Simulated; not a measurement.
**Photoemission of amorphous ZrO2**

Wanted: XPS lines and valence band of amorphous ZrO2, from a random start taken through short hot and cool dynamics.

Main program and level: unnamed code; DFT, PBEsol, plane-wave PAW, scalar-relativistic; PAW set soft_1.

Report form: the programs' logs are mostly left out.

## 1. The structure

The cell holds 42 atoms: 14 Zr and 28 O. Cell: a = 8.198 Å, b = 8.198 Å, c = 8.198 Å, α = 90.0°, β = 90.0°, γ = 90.0°. How the cell was made: glass; density 5.2 g/cm³; hottest run set to 3500 K; random start, relaxed, three short dynamics runs, relaxed.

## 2. Relaxation

Random starting positions are first pushed apart, with loose settings.

Contents of input.yaml:

```yaml
crystal:
  lattice:
    - [8.1976756588, 0.0, 0.0]
    - [0.0, 8.1976756588, 0.0]
    - [0.0, 0.0, 8.1976756588]
  atoms:
    - { symbol: Zr, position: [0.5381643515, 0.3432708698, 0.3690672398] }
    - { symbol: Zr, position: [0.3744967656, 0.9874449902, 0.6327562726] }
    - { symbol: Zr, position: [0.9704891521, 0.2759831364, 0.8947901879] }
    - { symbol: Zr, position: [0.692619621, 0.799769674, 0.9736249402] }
    - { symbol: Zr, position: [0.9092304262, 0.7674444127, 0.5336816651] }
    - { symbol: Zr, position: [0.2297531101, 0.8711518039, 0.1743709351] }
    - { symbol: Zr, position: [0.4360742016, 0.3946094406, 0.8563992608] }
    - { symbol: Zr, position: [0.9933759887, 0.2775687892, 0.3896663754] }
[... 30 atom lines left out ...]
    - { symbol: O, position: [0.2868038467, 0.3797495288, 0.177666039] }
    - { symbol: O, position: [0.9798607363, 0.5991929998, 0.075005605] }
    - { symbol: O, position: [0.8285137646, 0.2033119466, 0.2058092824] }
    - { symbol: O, position: [0.7639231439, 0.5952142552, 0.7842184283] }
kpoints:
  mp_grid: { grid: [1, 1, 1] }
scf:
  occupations: { method: fermi_dirac, width: 0.1 }
  n_extra_bands: 27
hamiltonian:
  xc: pbesol
  pseudopotentials: { kind: paw, paw: { folder: soft_1 }, xc_functional: pbe }
output:
  forces: true
basis:
  ecutwfc: 320
relax:
  f_tol: 0.2
  max_steps: 25
```

On the command line:

```bash
> dft run input.yaml --threads 8 --pin off --max-ram 23552MiB --backend cpu --events-out ev --progress --plain --runs-dir out
```

It took 44 s on 8 threads of Arm Neoverse V1, shared host; peak memory 0.53 GiB.

The run stopped without converging, so none of its numbers is a property of the system.

The program's message: “Error: geometry relaxation did not converge after 25 steps: max|allowed force component| = 3.12e0 eV/Å (threshold 2.0e-1). Raise `relax.max_steps` over both its present limit and 25, loosen `relax.f_t …”

## 3. Dynamics at 3500 K

A short run with the thermostat set to 3500 K, starting from rest and too brief to equilibrate, lets the random network rearrange; the cutoff and mesh are cut down, since only a plausible structure is wanted. It starts from the last accepted geometry of the run before, which hadn't met its force target.

Contents of input.yaml:

```yaml
crystal:
  lattice:
    - [8.1976756588, 0.0, 0.0]
    - [0.0, 8.1976756588, 0.0]
    - [0.0, 0.0, 8.1976756588]
  atoms:
    - { symbol: Zr, position: [0.47138423, 0.31103756, 0.45323872] }
    - { symbol: Zr, position: [0.34812038, 0.98181989, 0.66240959] }
    - { symbol: Zr, position: [0.99943025, 0.41900645, 0.91326546] }
    - { symbol: Zr, position: [0.66947172, 0.86186162, 0.8712] }
    - { symbol: Zr, position: [0.93425116, 0.7235823, 0.58789359] }
    - { symbol: Zr, position: [0.32492771, 0.8732235, 0.29731196] }
    - { symbol: Zr, position: [0.55124162, 0.52604265, 0.77139146] }
    - { symbol: Zr, position: [0.86744076, 0.40633445, 0.38142995] }
[... 30 atom lines left out ...]
    - { symbol: O, position: [0.35526595, 0.36104027, 0.24061967] }
    - { symbol: O, position: [0.99740589, 0.64034053, 0.07782779] }
    - { symbol: O, position: [0.93395132, 0.33528553, 0.15678127] }
    - { symbol: O, position: [0.74172732, 0.66999064, 0.7423148] }
kpoints:
  mp_grid: { grid: [1, 1, 1] }
scf:
  occupations: { method: fermi_dirac, width: 0.1 }
  n_extra_bands: 27
hamiltonian:
  xc: pbesol
  pseudopotentials: { kind: paw, paw: { folder: soft_1 }, xc_functional: pbe }
output:
  forces: true
basis:
  ecutwfc: 320
md:
  timestep: 1.5
  n_steps: 495
  ensemble: nvt_langevin
  temperature: 3500
  seed: 2
```

The job ended after 11 min (8 threads; peak memory 0.57 GiB; 77 min of CPU time).

Rows from the run:

| time (fs) | T (K) | potential (meV/atom) |
| --- | --- | --- |
| 0.0 | 0 | 0.0 |
| 49.5 | 2310 | 61.9 |
| 99.0 | 2586 | 147.9 |
| 148.5 | 2820 | 138.5 |
| 198.0 | 3862 | 52.7 |
| 247.5 | 3530 | 119.0 |
| 297.0 | 3388 | 61.4 |
| 346.5 | 3565 | -92.3 |
| 396.0 | 3036 | -109.6 |
| 445.5 | 2936 | -149.8 |
| 495.0 | 2875 | -147.6 |
| 544.5 | 3513 | -221.8 |
| 594.0 | 3303 | -193.1 |
| 643.5 | 3751 | -156.9 |
| 693.0 | 3640 | -92.8 |
| 742.5 | 3298 | -56.3 |

Mean square displacement at the end: Zr 0.71 Å², O 2.8 Å².

From the last frames. The pair distribution g(r) by r; read off at these points:

| r (Å) | O–O | O–Zr | Zr–Zr |
| --- | --- | --- | --- |
| 0.04 | 0 | 0 | 0 |
| 0.18 | 0 | 0 | 0 |
| 0.32 | 0 | 0 | 0 |
| 0.47 | 0 | 0 | 0 |
| 0.68 | 0 | 0 | 0 |
| 0.82 | 0 | 0 | 0 |
| 0.97 | 0 | 0 | 0 |
| 1.11 | 0 | 0 | 0 |
| 1.26 | 0 | 0 | 0 |
| 1.40 | 0 | 0 | 0 |
| 1.54 | 0 | 0 | 0 |
| 1.69 | 0 | 0 | 0 |
| 1.90 | 0 | 3.67 | 0 |
| 2.04 | 0 | 4.43 | 0 |
| 2.19 | 0.611 | 2.04 | 0 |
| 2.33 | 1.51 | 2.04 | 0 |
| 2.40 | 1.62 | 1.21 | 0 |
| 2.47 | 1.59 | 1.40 | 0 |
| 2.62 | 0.995 | 0.796 | 0.455 |
| 2.76 | 1.46 | 0.102 | 0 |
| 2.83 | 1.82 | 0.121 | 0.194 |
| 2.98 | 1.30 | 0.264 | 0.616 |
| 3.05 | 1.66 | 0.356 | 0.923 |
| 3.12 | 1.48 | 0.280 | 1.36 |
| 3.19 | 1.89 | 0.555 | 0.842 |
| 3.26 | 1.04 | 0.512 | 1.10 |
| 3.41 | 0.923 | 0.504 | 2.01 |
| 3.55 | 0.587 | 0.881 | 1.98 |
| 3.69 | 1.37 | 0.814 | 1.60 |
| 3.84 | 1.47 | 1.03 | 2.01 |
| 4.05 | 0.795 | 1.14 | 1.57 |
| 4.20 | 0.819 | 1.23 | 0.487 |
| 4.34 | 0.714 | 1.23 | 0.662 |
| 4.48 | 0.398 | 1.49 | 0.776 |
| 4.63 | 0.683 | 1.38 | 0.947 |
| 4.77 | 1.11 | 1.19 | 0.685 |
| 4.91 | 1.26 | 0.977 | 0.904 |
| 5.06 | 0.564 | 0.876 | 0.732 |
| 5.27 | 1.29 | 0.862 | 0.982 |
| 5.42 | 1.05 | 1.10 | 0.851 |
| 5.56 | 1.12 | 0.864 | 2.07 |
| 5.70 | 1.07 | 0.863 | 0.887 |

Beyond half the shortest lattice vector, 4.1 Å, g(r) counts periodic images.

A gap read on the k-mesh alone can miss the band edges.

Numbers from this step:

* free energy: -73541.0571 eV
* energy at zero smearing: -73540.9987 eV
* smearing term TS: 0.1169 eV
* Fermi energy: 10.50 eV
* symmetry operations: 1
* gap on the k-mesh: 0.4935 eV

## 4. Dynamics at 1925 K

A short run with the thermostat set to 1925 K, starting from rest and too brief to equilibrate, lets it settle further; the cutoff and mesh are cut down, since only a plausible structure is wanted.

Contents of input.yaml:

```yaml
crystal:
  lattice:
    - [8.1976756588, 0.0, 0.0]
    - [0.0, 8.1976756588, 0.0]
    - [0.0, 0.0, 8.1976756588]
  atoms:
    - { symbol: Zr, position: [0.4405302094, 0.3713774945, 0.4176337368] }
    - { symbol: Zr, position: [0.3301312947, 1.0227797673, 0.5931423098] }
    - { symbol: Zr, position: [1.0092702486, 0.5444756887, 0.9369059058] }
    - { symbol: Zr, position: [0.7004021125, 1.0336753154, 0.9215280676] }
    - { symbol: Zr, position: [0.8805375713, 0.8052861991, 0.602399728] }
    - { symbol: Zr, position: [0.3562591425, 0.9305219599, 0.2529967119] }
    - { symbol: Zr, position: [0.4750171441, 0.6576757147, 0.759767128] }
    - { symbol: Zr, position: [1.0018677532, 0.5560001666, 0.4288037273] }
[... 30 atom lines left out ...]
    - { symbol: O, position: [0.4991348665, 0.3962056589, 0.124656576] }
    - { symbol: O, position: [1.0468970811, 0.7530683361, 0.0150458962] }
    - { symbol: O, position: [0.9293567162, 0.0926578164, 0.0493717344] }
    - { symbol: O, position: [0.6723628709, 0.7801599846, 0.807901268] }
kpoints:
  mp_grid: { grid: [1, 1, 1] }
scf:
  occupations: { method: fermi_dirac, width: 0.1 }
  n_extra_bands: 27
hamiltonian:
  xc: pbesol
  pseudopotentials: { kind: paw, paw: { folder: soft_1 }, xc_functional: pbe }
output:
  forces: true
basis:
  ecutwfc: 320
md:
  timestep: 1.5
  n_steps: 396
  ensemble: nvt_langevin
  temperature: 1925
  seed: 2
```

Wall time 7.4 min (8 threads); peak memory 0.56 GiB; 51 min of CPU time.

The trajectory, sampled:

| time (fs) | T (K) | potential (meV/atom) |
| --- | --- | --- |
| 0.0 | 0 | 0.0 |
| 39.0 | 2397 | -284.6 |
| 79.5 | 2188 | -295.8 |
| 118.5 | 2478 | -312.5 |
| 159.0 | 2139 | -336.7 |
| 198.0 | 1697 | -312.9 |
| 237.0 | 2089 | -339.6 |
| 277.5 | 1768 | -338.8 |
| 316.5 | 1553 | -320.3 |
| 357.0 | 1795 | -365.1 |
| 396.0 | 1500 | -318.6 |
| 435.0 | 1808 | -375.6 |
| 475.5 | 1894 | -327.5 |
| 514.5 | 1855 | -367.8 |
| 555.0 | 1654 | -328.8 |
| 594.0 | 1947 | -363.6 |

Mean square displacement at the end: Zr 0.49 Å², O 0.67 Å².

From the last frames. The pair distribution g(r) by r; read off at these points:

| r (Å) | O–O | O–Zr | Zr–Zr |
| --- | --- | --- | --- |
| 0.04 | 0 | 0 | 0 |
| 0.32 | 0 | 0 | 0 |
| 0.61 | 0 | 0 | 0 |
| 0.82 | 0 | 0 | 0 |
| 1.11 | 0 | 0 | 0 |
| 1.40 | 0 | 0 | 0 |
| 1.69 | 0 | 0 | 0 |
| 1.90 | 0 | 2.75 | 0 |
| 2.19 | 0.0407 | 4.48 | 0 |
| 2.47 | 0.955 | 0.732 | 0 |
| 2.55 | 2.04 | 0.481 | 0 |
| 2.76 | 1.89 | 0.281 | 0 |
| 2.98 | 1.87 | 0.154 | 0 |
| 3.19 | 1.36 | 0.306 | 1.68 |
| 3.26 | 1.13 | 0.110 | 1.39 |
| 3.34 | 1.37 | 0.561 | 1.96 |
| 3.55 | 1.14 | 0.495 | 2.72 |
| 3.84 | 1.07 | 0.966 | 1.16 |
| 3.98 | 1.25 | 1.32 | 0.984 |
| 4.05 | 0.949 | 1.10 | 0.380 |
| 4.34 | 0.704 | 1.66 | 0.207 |
| 4.63 | 0.956 | 1.17 | 0.401 |
| 4.91 | 0.581 | 1.34 | 0.775 |
| 5.13 | 0.934 | 0.926 | 1.39 |
| 5.42 | 1.16 | 1.08 | 0.0532 |
| 5.63 | 1.36 | 0.725 | 1.40 |
| 5.70 | 1.14 | 0.941 | 0.863 |

Beyond half the shortest lattice vector, 4.1 Å, g(r) counts periodic images.

Numbers from this step:

- free energy: -73556.3277 eV
- Fermi energy: 10.63 eV
- gap by band count: 2.697 eV

## 5. Dynamics at 300 K

A short run with the thermostat set to 300 K, starting from rest and too brief to equilibrate, lets it settle further; the cutoff and mesh are cut down, since only a plausible structure is wanted.

Contents of input.yaml:

```yaml
crystal:
  lattice:
    - [8.1976756588, 0.0, 0.0]
    - [0.0, 8.1976756588, 0.0]
    - [0.0, 0.0, 8.1976756588]
  atoms:
    - { symbol: Zr, position: [0.3911474179, 0.3964989462, 0.3484937549] }
    - { symbol: Zr, position: [0.3386058557, 1.0977184835, 0.6176321822] }
    - { symbol: Zr, position: [1.0419959948, 0.5608106476, 0.9202501903] }
    - { symbol: Zr, position: [0.6372878691, 1.0290994016, 0.9429277962] }
    - { symbol: Zr, position: [0.8917765601, 0.8496692438, 0.6657236902] }
    - { symbol: Zr, position: [0.3970961359, 0.8635724485, 0.273512267] }
    - { symbol: Zr, position: [0.4260370736, 0.7250913879, 0.7069304187] }
    - { symbol: Zr, position: [1.0783447044, 0.6460157419, 0.4549266086] }
[... 30 atom lines left out ...]
    - { symbol: O, position: [0.5062978213, 0.3747862394, 0.1130942778] }
    - { symbol: O, position: [1.0163962821, 0.8172283765, -0.0656835324] }
    - { symbol: O, position: [0.813875475, 0.1520003738, 0.0288778602] }
    - { symbol: O, position: [0.6816964237, 0.8025988745, 0.7804560544] }
kpoints:
  mp_grid: { grid: [1, 1, 1] }
scf:
  occupations: { method: fermi_dirac, width: 0.1 }
  n_extra_bands: 27
hamiltonian:
  xc: pbesol
  pseudopotentials: { kind: paw, paw: { folder: soft_1 }, xc_functional: pbe }
output:
  forces: true
basis:
  ecutwfc: 320
md:
  timestep: 1.5
  n_steps: 264
  ensemble: nvt_langevin
  temperature: 300
  seed: 2
```

The job ended after 4.5 min (8 threads; peak memory 0.56 GiB).

The trajectory, sampled:

| time (fs) | T (K) | potential (meV/atom) |
| --- | --- | --- |
| 0.0 | 0 | 0.0 |
| 27.0 | 657 | -101.7 |
| 52.5 | 634 | -116.7 |
| 79.5 | 557 | -129.3 |
| 105.0 | 517 | -141.4 |
| 132.0 | 421 | -139.0 |
| 159.0 | 455 | -150.3 |
| 184.5 | 415 | -153.1 |
| 211.5 | 413 | -154.4 |
| 237.0 | 408 | -151.2 |
| 264.0 | 430 | -151.5 |
| 291.0 | 426 | -158.3 |
| 316.5 | 396 | -160.4 |
| 343.5 | 326 | -162.0 |
| 369.0 | 399 | -175.6 |
| 396.0 | 332 | -178.5 |

Mean square displacement at the end: Zr 0.16 Å², O 0.27 Å².

The pair distribution g(r) has structure finer than the step of the table below, so its rows give means over 0.25 Å, whole bins alone (the curve runs from 0.0359 to 5.70 Å). Peaks (Å: height): O–O 2.690: 2.56, 2.977: 2.24, 4.053: 1.21, 4.985: 1.29, 5.272: 1.34; O–Zr 2.044: 8.86, 4.555: 1.85; Zr–Zr 3.264: 3.73, 3.407: 5.04, 4.483: 0.698, 4.698: 1.70, 4.842: 1.23, 5.344: 2.13.

From the last frames. Pair distribution g(r) against r; means over each step:

| r (Å) | O–O | O–Zr | Zr–Zr |
| --- | --- | --- | --- |
| 1.50 | 0 | 0 | 0 |
| 1.75 | 0 | 0.153 | 0 |
| 2.00 | 0 | 5.29 | 0 |
| 2.25 | 0.108 | 2.46 | 0 |
| 2.50 | 1.53 | 0.652 | 0 |
| 2.75 | 2.02 | 0.0721 | 0 |
| 3.00 | 1.66 | 0.120 | 0.308 |
| 3.25 | 1.21 | 0.408 | 2.24 |
| 3.50 | 0.990 | 0.498 | 3.06 |
| 3.75 | 0.665 | 0.816 | 1.51 |
| 4.00 | 1.10 | 1.21 | 1.04 |
| 4.25 | 0.923 | 1.30 | 0.329 |
| 4.50 | 0.562 | 1.69 | 0.522 |
| 4.75 | 0.775 | 1.34 | 0.917 |
| 5.00 | 1.01 | 0.924 | 0.795 |
| 5.25 | 1.05 | 0.930 | 1.03 |
| 5.50 | 1.07 | 0.882 | 0.819 |

Beyond half the shortest lattice vector, 4.1 Å, g(r) counts periodic images.

Numbers from this step:

```yaml
free_energy: -73563.8266 eV
fermi_energy: 10.40 eV
gap_by_band_count: 3.468 eV
```

## 6. Relaxation

The quenched cell is relaxed to a local minimum.

Contents of input.yaml:

```yaml
crystal:
  lattice:
    - [8.1976756588, 0.0, 0.0]
    - [0.0, 8.1976756588, 0.0]
    - [0.0, 0.0, 8.1976756588]
  atoms:
    - { symbol: Zr, position: [0.4182044233, 0.4280624051, 0.3746691491] }
    - { symbol: Zr, position: [0.2889778218, 1.0485625233, 0.6250239095] }
    - { symbol: Zr, position: [1.0138601982, 0.5782914932, 0.9100172848] }
    - { symbol: Zr, position: [0.6005848405, 1.0201791973, 0.9122473472] }
    - { symbol: Zr, position: [0.8721763296, 0.8758342406, 0.6364155019] }
    - { symbol: Zr, position: [0.3865349282, 0.886091374, 0.2452930801] }
    - { symbol: Zr, position: [0.4412186211, 0.6921337248, 0.7085416796] }
    - { symbol: Zr, position: [1.0799402307, 0.6391628565, 0.4464043088] }
[... 30 atom lines left out ...]
    - { symbol: O, position: [0.5209559795, 0.3648491509, 0.1453712616] }
    - { symbol: O, position: [0.9562289248, 0.8597344724, -0.0773478812] }
    - { symbol: O, position: [0.7736528983, 0.1111409215, 0.0720569908] }
    - { symbol: O, position: [0.6549910523, 0.8100877109, 0.7350808979] }
kpoints:
  mp_grid: { grid: [2, 2, 2] }
scf:
  occupations: { method: fermi_dirac, width: 0.03 }
  n_extra_bands: 29
hamiltonian:
  xc: pbesol
  pseudopotentials: { kind: paw, paw: { folder: soft_1 }, xc_functional: pbe }
output:
  forces: true
relax:
  f_tol: 0.05
  max_steps: 60
```

Run time: 67 s. Hardware: 8 threads; peak memory 3.8 GiB.

Step by step:

| step | energy less that of the first step (eV) | largest force component (eV/Å) |
| --- | --- | --- |
| 1 | 0.0000 | 1.7067 |
| 2 | -1.1498 | 1.2643 |
| 3 | -1.8768 | 0.4114 |
| 4 | -2.1854 | 0.4111 |
| 5 | -2.4084 | 0.3992 |
| 6 | -2.4793 | 0.3186 |
| 7 | -2.4952 | 0.0729 |
| 8 | -2.4968 | 0.0123 |

The atoms that moved most (Å):

| atom | dx | dy | dz | length |
| --- | --- | --- | --- | --- |
| O29 | -0.181 | 0.559 | 0.288 | 0.654 |
| O36 | 0.062 | 0.427 | -0.420 | 0.602 |
| O16 | 0.142 | -0.438 | 0.134 | 0.480 |
| Zr7 | 0.233 | -0.390 | 0.145 | 0.477 |
| O18 | -0.216 | -0.304 | -0.277 | 0.465 |
| O37 | -0.121 | 0.162 | 0.358 | 0.411 |
| O27 | -0.033 | 0.398 | -0.020 | 0.400 |
| O33 | -0.195 | 0.123 | 0.293 | 0.373 |

Numbers from this step:

- free energy: -73571.5413 eV
- Fermi energy: 10.38 eV
- gap by band count: 3.436 eV

The relaxation ends 59 meV an atom lower, with a largest force component of 0.012 eV/Å.

[end of part 1 of 3]

[Logs are printed without paths, hosts, clocks, repeated set-up lines and the standing remarks that a program may print on its own settings, such as how far it seeks lower states.]

[Hosts, paths, dates, database ids (printed as entryN), source tags and the programs' standing remarks are cut or masked in the printed files.]

[Maps of the electrostatic potential energy from the program leave out the sawtooth potential of an applied field or a dipole correction, so their vacuum need not be flat; work functions include it.]
